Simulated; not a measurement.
**A hypothetical structure for Li2TiBr4**

It takes space group Cmmm (No. 65, orthorhombic). Conventional cell: a = 7.825 Å, b = 10.846 Å, c = 3.570 Å, α = 90.00°, β = 90.00°, γ = 90.00°. Nearest to Br lie 1 Ti at 2.63 Å and 4 Li at 2.65 Å. Br has 2 Ti at 2.62 Å and 2 Li at 2.71 Å nearest. Ti has 6 Br at 2.62 to 2.63 Å nearest. Li has 6 Br at 2.65 to 2.71 Å nearest. Farther neighbours and most contacts between anions are not listed.

| Item | Value |
| --- | --- |
| method | DFT, PBEsol, plane-wave PAW, files of the set soft_1, scalar-relativistic, no spin, cell and ions relaxed at zero pressure; PAW set soft_1 (and 1 further level or step) |
| program | unnamed code |
| settings of one run | cutoff 420 eV, 4×4×7 k-mesh, Fermi-Dirac occupations, smearing width 0.05 eV, PAW set soft 1 |
| cost | 2 runs, 19 s in all on 4 threads of AMD EPYC 7B13 (Zen 3), shared host (the runs of this entry) |
| notes | This run has no spin polarisation, although Ti can carry a moment. Bands cross the Fermi level, so it is a metal or semimetal at this level. Semilocal functionals can close a small real gap, so this isn’t settled for compounds with anions. The runs have no spin, and magnetism wasn’t tested. |
| space group, relaxed | Cmmm |
| conventional cell | a = 7.825, b = 10.846, c = 3.570 Å; α = 90.0°, β = 90.0°, γ = 90.0° |
| volume per atom | 21.64 Å³ (guess 24.21) |

Li2TiBr4 relaxes to Cmmm with a = 7.825, b = 10.846 and c = 3.570 Å. The guessed volume was 12 % too large.

[Hosts, paths, dates, database ids (printed as entryN), source tags and the programs' standing remarks are cut or masked in the printed files.]
